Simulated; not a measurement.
# Ab initio melt-quench of Bi3.2O66.1Te30.6 (124 atoms), part 2 of 7

Aim: cool Bi3.2O66.1Te30.6 (124 atoms) from the melt with forces from DFT, and see what structure freezes in.

Kohn-Sham DFT, PBE+D3(BJ), PAW (set soft_2, large core), plane waves.

The cell: 4 Bi, 82 O and 38 Te. Only the Γ point is sampled, in a cell whose shortest periodic width is 13 Å. No spin–orbit coupling is included.

So far. Step 3 (Melting at 1800 K): Over the second half of 860 fs the temperature averages 1859 K with swings of 106 K r.m.s. From first frame to last O has the largest mean square displacement, 5.2 Å² at the end; the farthest move is 4.55 Å. By the end of the lags followed (0.43 ps), the least mobile element has a mean square displacement of 0.53 Å², too little over such short lags to show that the memory of the start is lost. The run spans 0.86 ps, too short for its means to be equilibrium values.

### Step 4. Liquid at 1350 K

The hot cell is sampled with a Nosé–Hoover thermostat, which disturbs diffusion little, and with stress on.

Contents of input.yaml:

```yaml
crystal:
  lattice:
    - [12.8858, 0.0, 0.0]
    - [0.0, 12.8858, 0.0]
    - [0.0, 0.0, 12.8858]
  atoms:
    - { symbol: Bi, position: [0.78028, 0.54269, 0.73056] }
    - { symbol: Bi, position: [0.85336, 0.14581, 0.98198] }
    - { symbol: Bi, position: [0.97483, 0.5976, 0.00503] }
    - { symbol: Bi, position: [0.85478, 0.05112, 0.36806] }
    - { symbol: O, position: [0.49356, 0.84644, 0.93868] }
    - { symbol: O, position: [0.41787, 0.58883, 0.98692] }
    - { symbol: O, position: [0.69932, 0.99555, 0.24256] }
    - { symbol: O, position: [0.22714, 0.34054, 0.13024] }
    - { symbol: O, position: [0.30865, 0.21686, 0.37559] }
    - { symbol: O, position: [0.56287, 0.92188, 0.77883] }
    - { symbol: O, position: [0.13765, 0.17691, 0.83169] }
    - { symbol: O, position: [0.99567, 0.69265, 0.15524] }
    - { symbol: O, position: [0.13994, 0.66661, 0.00549] }
    - { symbol: O, position: [0.55618, 0.28695, 0.06472] }
    - { symbol: O, position: [0.46031, 0.30952, 0.42982] }
    - { symbol: O, position: [0.12995, 0.96084, 0.11894] }
    - { symbol: O, position: [0.86332, 0.58021, 0.3386] }
    - { symbol: O, position: [0.89874, 0.28376, 0.54693] }
    - { symbol: O, position: [0.21612, 0.38065, 0.43824] }
    - { symbol: O, position: [0.00531, 0.35065, 0.1745] }
    - { symbol: O, position: [0.25229, 0.63762, 0.7114] }
    - { symbol: O, position: [0.23232, 0.85205, 0.94873] }
    - { symbol: O, position: [0.41454, 0.61016, 0.30899] }
    - { symbol: O, position: [0.80951, 0.94707, 0.77] }
    - { symbol: O, position: [0.20145, 0.7171, 0.34824] }
    - { symbol: O, position: [0.2096, 0.0548, 0.48847] }
    - { symbol: O, position: [0.7138, 0.23493, 0.93073] }
    - { symbol: O, position: [0.85907, 0.51066, 0.86121] }
    - { symbol: O, position: [0.64764, 0.54567, 0.61445] }
    - { symbol: O, position: [0.95541, 0.57572, 0.55845] }
    - { symbol: O, position: [0.76433, 0.22811, 0.16475] }
    - { symbol: O, position: [0.66868, 0.74299, 0.48857] }
    [... 86 atom lines left out ...]
    - { symbol: Te, position: [0.61738, 0.93296, 0.91057] }
    - { symbol: Te, position: [0.70079, 0.81077, 0.64035] }
    - { symbol: Te, position: [0.92036, 0.33018, 0.77946] }
    - { symbol: Te, position: [0.0965, 0.61658, 0.36833] }
    - { symbol: Te, position: [0.30094, 0.47358, 0.71207] }
    - { symbol: Te, position: [0.04334, 0.26106, 0.48657] }
kpoints:
  mp_grid: { grid: [1, 1, 1] }
hamiltonian:
  xc: pbe
  pseudopotentials: { kind: paw, core: large }
  dispersion: d3bj
scf:
  occupations: { method: fermi_dirac, width: 0.116 }
output:
  forces: true
  stress: true
md:
  timestep: 2
  n_steps: 360
  ensemble: nvt_nose_hoover
  temperature: 1350
  initial_velocities: maxwell_boltzmann
  seed: 6498
```

On the command line:

```bash
dft run input.yaml --threads 32 --pin off --max-ram 143360MiB --backend cuda --events-out ev --progress --plain --runs-dir out
```

Numbers of over 12 decimals in the logs are rounded to 6 here.

The log of the run:

```text
[...]
Warning: output.stress: scf.convergence.dr2_threshold = 1e-7 eV (the SCF's general default) is looser than the 1.08e-8 eV advised for a printed stress (1e-10 eV for each atom of the cell: 124, of which 108 are counted). What an SCF threshold leaves in a stress goes as its square root, and in the free energy as the threshold itself, and one threshold admits the most on a small cell: [...]
[...]
Crystal: 124 atoms, lattice volume = 2139.608 Å³
Basis set: ecut = 420 eV, 41851 PW (Γ), exchange–correlation on 180×180×180 points (8 copies of the dense FFT grid, shifted against one another)
Bands: 518, of which v1, the nominal top of the filled ones, is band 390 counted from 1 (389 counted from 0)
Symmetry: 1 space group operations
k-points: 1
[...]
SCF iter   1: F=—  HF=-283987.238000 eV  |F-HF|=—  |Δ(HF+E_count)|=         —  Δρ=1.01e-1  dr2=4.95e2  ethr=3.10e-3  ⟨swp⟩=7.0  Hψ=2098  notcnv=0  defer=8
[...]
SCF iter   2: F=—  HF=-284116.827532 eV  |F-HF|=—  |Δ(HF+E_count)|=    1.30e2  Δρ=2.11e-1  dr2=1.64e3  ethr=3.10e-3  ⟨swp⟩=6.0  Hψ=1558  notcnv=0  defer=64  recentre
[...]
SCF 1 converged in 25 iterations: F = -283918.211878 eV  dr2 = 4.01e-8
[...]
md step    24: t =    48.00 fs  T =  1535.3 K  F+E_penalty+E_count = -283921.92882204 eV  E_kin = 24.410075 eV  conserved = -283896.75655132 eV  P_inst = 1.6935 GPa  (9 SCF iters)
[... from here on, the SCF cycles and remarks between the steps are left out ...]
md step    60: t =   120.00 fs  T =  1386.8 K  F+E_penalty+E_count = -283923.15584879 eV  E_kin = 22.048790 eV  conserved = -283896.78350131 eV  P_inst = 2.6168 GPa  (15 SCF iters)
md step    96: t =   192.00 fs  T =  1393.5 K  F+E_penalty+E_count = -283924.94984945 eV  E_kin = 22.155782 eV  conserved = -283896.78685423 eV  P_inst = 0.7121 GPa  (11 SCF iters)
md step   132: t =   264.00 fs  T =  1436.3 K  F+E_penalty+E_count = -283926.59524145 eV  E_kin = 22.835364 eV  conserved = -283896.79949705 eV  P_inst = 1.1696 GPa  (8 SCF iters)
md step   168: t =   336.00 fs  T =  1439.4 K  F+E_penalty+E_count = -283927.89971652 eV  E_kin = 22.885546 eV  conserved = -283896.79641373 eV  P_inst = 2.2199 GPa  (7 SCF iters)
md step   204: t =   408.00 fs  T =  1360.0 K  F+E_penalty+E_count = -283928.75471972 eV  E_kin = 21.622011 eV  conserved = -283896.81293153 eV  P_inst = 2.2501 GPa  (7 SCF iters)
md step   240: t =   480.00 fs  T =  1372.4 K  F+E_penalty+E_count = -283930.16323613 eV  E_kin = 21.820270 eV  conserved = -283896.79395707 eV  P_inst = 2.8667 GPa  (13 SCF iters)
md step   276: t =   552.00 fs  T =  1389.3 K  F+E_penalty+E_count = -283931.50648057 eV  E_kin = 22.088493 eV  conserved = -283896.79743561 eV  P_inst = 1.0359 GPa  (10 SCF iters)
md step   312: t =   624.00 fs  T =  1386.4 K  F+E_penalty+E_count = -283932.47488817 eV  E_kin = 22.042980 eV  conserved = -283896.81565337 eV  P_inst = 1.4753 GPa  (9 SCF iters)
md step   316: t =   632.00 fs  T =  1353.0 K  F+E_penalty+E_count = -283932.03541912 eV  E_kin = 21.511107 eV  conserved = -283896.80530835 eV  P_inst = 1.2765 GPa  (10 SCF iters)
md step   320: t =   640.00 fs  T =  1265.4 K  F+E_penalty+E_count = -283930.75270162 eV  E_kin = 20.118711 eV  conserved = -283896.80113118 eV  P_inst = 1.3745 GPa  (17 SCF iters)
md step   324: t =   648.00 fs  T =  1207.4 K  F+E_penalty+E_count = -283929.92881814 eV  E_kin = 19.196560 eV  conserved = -283896.78923567 eV  P_inst = 1.5634 GPa  (10 SCF iters)
md step   328: t =   656.00 fs  T =  1274.0 K  F+E_penalty+E_count = -283931.11611132 eV  E_kin = 20.255245 eV  conserved = -283896.80921621 eV  P_inst = 1.4260 GPa  (10 SCF iters)
md step   332: t =   664.00 fs  T =  1272.2 K  F+E_penalty+E_count = -283931.20886766 eV  E_kin = 20.227105 eV  conserved = -283896.81036737 eV  P_inst = 1.5090 GPa  (9 SCF iters)
md step   336: t =   672.00 fs  T =  1186.8 K  F+E_penalty+E_count = -283929.95545702 eV  E_kin = 18.869682 eV  conserved = -283896.78946141 eV  P_inst = 1.8575 GPa  (9 SCF iters)
md step   340: t =   680.00 fs  T =  1246.5 K  F+E_penalty+E_count = -283931.03372902 eV  E_kin = 19.818119 eV  conserved = -283896.79815231 eV  P_inst = 1.4495 GPa  (16 SCF iters)
md step   344: t =   688.00 fs  T =  1380.4 K  F+E_penalty+E_count = -283933.32180854 eV  E_kin = 21.947632 eV  conserved = -283896.81484501 eV  P_inst = 0.7733 GPa  (9 SCF iters)
md step   348: t =   696.00 fs  T =  1377.2 K  F+E_penalty+E_count = -283933.44059874 eV  E_kin = 21.895964 eV  conserved = -283896.80204584 eV  P_inst = 1.1018 GPa  (8 SCF iters)
md step   352: t =   704.00 fs  T =  1364.8 K  F+E_penalty+E_count = -283933.46012603 eV  E_kin = 21.698916 eV  conserved = -283896.79902375 eV  P_inst = 1.8197 GPa  (8 SCF iters)
md step   356: t =   712.00 fs  T =  1413.3 K  F+E_penalty+E_count = -283934.50574878 eV  E_kin = 22.470222 eV  conserved = -283896.81210834 eV  P_inst = 2.0171 GPa  (8 SCF iters)
md step   359: t =   718.00 fs  T =  1401.3 K  F+E_penalty+E_count = -283934.54123220 eV  E_kin = 22.278840 eV  conserved = -283896.80980573 eV  P_inst = 1.8313 GPa  (8 SCF iters)
md step   360: t =   720.00 fs  T =  1382.3 K  F+E_penalty+E_count = -283934.31313060 eV  E_kin = 21.976570 eV  conserved = -283896.80345273 eV  P_inst = 1.7370 GPa  (16 SCF iters)
SCF converged after 16 iterations
Free energy (F): -283934.313131 eV
[...]
Internal energy: -283933.884101 eV  (E = F + TS)
E sigma→0 (E₀):  -283934.098616 eV
Entropy (-TS):   -0.429030 eV (-3.460 meV/atom)
Fermi energy:    5.539923 eV
[...]
--- Forces (eV/Å), atoms counted from 1 ---
[... 124 lines of forces left out ...]
  max |Σ_I F_I| component: 1.28e-4 eV/Å
--- Stress (GPa, compression-positive) ---
       -0.072998       0.712570      -0.182934
        0.712570       0.032894      -0.235264
       -0.182934      -0.235264       1.932907
  P = ⅓ Tr σ = 0.6309 GPa (6.309 kbar)
--- MD trajectory: 360 steps, t = 0.0 → 720.0 fs ---
[...]
conserved energy: peak-to-peak 7.068e-2 eV (5.700e-4 eV/atom) over 720.0 fs
```

The job ended after 3.5 min (1 × NVIDIA GB200 with 32 threads of Arm Neoverse V2, shared host; peak memory 1.6 GiB; 16 min of CPU time).

That memory is the host's.

The program notes that the SCF threshold is loose for the stress.

Rows from the run:

```
time (fs)  T (K)  potential (meV/atom)  conserved (meV/atom)
      0.0   1350                   0.0                  0.00
     48.0   1535                 -30.0                 -0.07
     96.0   1513                 -46.5                 -0.20
    144.0   1314                 -36.4                 -0.18
    192.0   1394                 -54.3                 -0.31
    240.0   1339                 -52.9                 -0.32
    288.0   1380                 -62.9                 -0.37
    336.0   1439                 -78.1                 -0.39
    384.0   1274                 -68.9                 -0.32
    432.0   1384                 -92.1                 -0.56
    480.0   1372                 -96.4                 -0.37
    528.0   1323                 -95.9                 -0.43
    576.0   1314                -100.9                 -0.45
    624.0   1386                -115.0                 -0.54
    672.0   1187                 -94.7                 -0.33
    720.0   1382                -129.8                 -0.45
```

Mean square displacement from the first frame to the last: Bi 1.6 Å², O 2.5 Å², Te 0.99 Å².

The mean square displacement by time lag:

```
time lag (fs)  Bi (Å²)  O (Å²)  Te (Å²)
            2   7.8e-5  8.6e-4   1.1e-4
           16  0.00489  0.0486  0.00673
           30   0.0166   0.132   0.0219
           46   0.0370   0.221   0.0463
           60   0.0597   0.292   0.0722
           76   0.0897   0.367    0.105
           90    0.119   0.423    0.134
          106    0.154   0.485    0.168
          120    0.187   0.539    0.198
          136    0.227   0.601    0.231
          150    0.262   0.656    0.260
          166    0.302   0.718    0.293
          180    0.338   0.766    0.321
          194    0.373   0.810    0.349
          210    0.414   0.860    0.379
          224    0.448   0.902    0.404
          240    0.487   0.947    0.431
          254    0.520   0.985    0.454
          270    0.555    1.03    0.479
          284    0.585    1.07    0.500
          300    0.618    1.11    0.523
          314    0.645    1.15    0.544
          330    0.673    1.20    0.567
          344    0.698    1.24    0.589
          360    0.725    1.29    0.613
```

Over the second half of 720 fs the temperature averages 1323 K with swings of 61 K r.m.s. The conserved energy stays within 0.57 meV/atom, peak to peak. From first frame to last O has the largest mean square displacement, 2.5 Å² at the end; the farthest move is 3.99 Å. By the end of the lags followed (0.36 ps), the least mobile element has a mean square displacement of 0.61 Å², too little over such short lags to show that the memory of the start is lost. The potential energy still drifts by -21 meV/atom between the last two quarters, so the cell isn't at equilibrium and its averages are those of a relaxing fluid. The run spans 0.72 ps, too short for its means to be equilibrium values.

### Step 5. Distances and neighbours late in the run

The g(r) is a mean over the second half; what follows it is taken at the last frame.

Density 5.43 g/cm³, 17.25 Å³ an atom.

Mean of 14 frames. Pair distribution functions g(r), in bins of 0.2 Å:

```
r (Å)  total   O-O  O-Te  O-Bi  Te-Te  Te-Bi  Bi-Bi
 1.30   0.03  0.07  0.00  0.00   0.00   0.00   0.00
 1.50   0.07  0.17  0.00  0.00   0.00   0.00   0.00
 1.70   0.15  0.01  0.36  0.00   0.00   0.00   0.00
 1.90   1.82  0.00  4.48  0.00   0.00   0.00   0.00
 2.10   1.24  0.00  2.82  2.31   0.00   0.00   0.00
 2.30   0.69  0.14  1.17  3.72   0.00   0.00   0.00
 2.50   0.78  0.90  0.77  1.83   0.00   0.00   0.00
 2.70   1.10  1.78  0.64  1.50   0.02   0.00   0.00
 2.90   1.24  2.09  0.68  1.18   0.05   0.00   0.00
 3.10   1.03  1.56  0.69  0.50   0.40   0.53   0.00
 3.30   0.88  1.07  0.65  0.56   1.09   0.87   0.00
 3.50   0.89  0.85  0.68  0.54   1.69   2.71   0.00
 3.70   0.91  0.81  0.75  0.39   2.02   2.22   0.00
 3.90   0.93  0.74  0.87  0.82   1.82   2.68   0.00
 4.10   0.99  0.84  1.00  1.10   1.48   1.53   0.00
 4.30   1.02  0.94  1.08  0.82   1.19   1.01   0.00
 4.50   1.06  1.01  1.15  0.80   1.08   1.15   0.00
 4.70   1.06  0.96  1.18  1.20   1.00   0.80   1.70
 4.90   1.02  1.06  1.09  1.02   0.67   0.65   0.96
 5.10   1.02  1.06  1.04  1.00   0.80   0.52   2.03
 5.30   1.06  1.08  1.06  1.11   0.82   0.94   0.54
 5.50   1.04  1.05  1.06  1.32   0.80   0.77   0.99
 5.70   1.03  1.05  1.04  1.14   0.93   0.65   1.16
 5.90   0.95  0.92  1.00  1.10   0.80   0.89   2.81
 6.10   0.97  0.94  1.03  1.06   0.83   0.83   1.66
 6.30   0.97  0.94  0.99  0.95   1.00   1.14   0.94
```

Bonds by pair of elements; cutoffs follow the first minimum of g(r), held within bounds set by covalent radii, and pairs that aren't listed don't count as bonded:

```
pair A-B  cutoff (Å)  bonds  mean length (Å)  spread (Å)  shortest (Å)  B about A  A about B
     O-O        1.49      1             1.42           0          1.42      0.024      0.024
    O-Te        2.49    139             2.05       0.175          1.69       1.70       3.66
    O-Bi        2.85     24             2.46        0.23          2.06      0.293          6
   Te-Te        3.12      1             2.72           0          2.72      0.053      0.053
```

The cutoff for O-Bi falls short of the minimum of g(r), so counts run low and odd coordinations can be artefacts.

How many atoms have how many bonded neighbours:

```
element  mean   1   2   3   4  5  6  8
     Bi     6   0   0   0   0  2  1  1
      O  2.01  13  55  14   0  0  0  0
     Te  3.71   0   2  14  15  7  0  0
```

For some of the pairs, g(r) has its first main peak near 2.8 Å (O-O), 2.0 Å (O-Te), 2.3 Å (O-Bi) and 3.7 Å (Te-Te). 1 O–O bond of about 1.42 Å is present, a peroxide length; random starts, short melts and fast quenches favour such defects.

[end of part 2 of 7]

[Logs are printed without paths, hosts, clocks, repeated set-up lines and the standing remarks that a program may print on its own settings, such as how far it seeks lower states.]

[Hosts, paths, dates, database ids (printed as entryN), source tags and the programs' standing remarks are cut or masked in the printed files.]
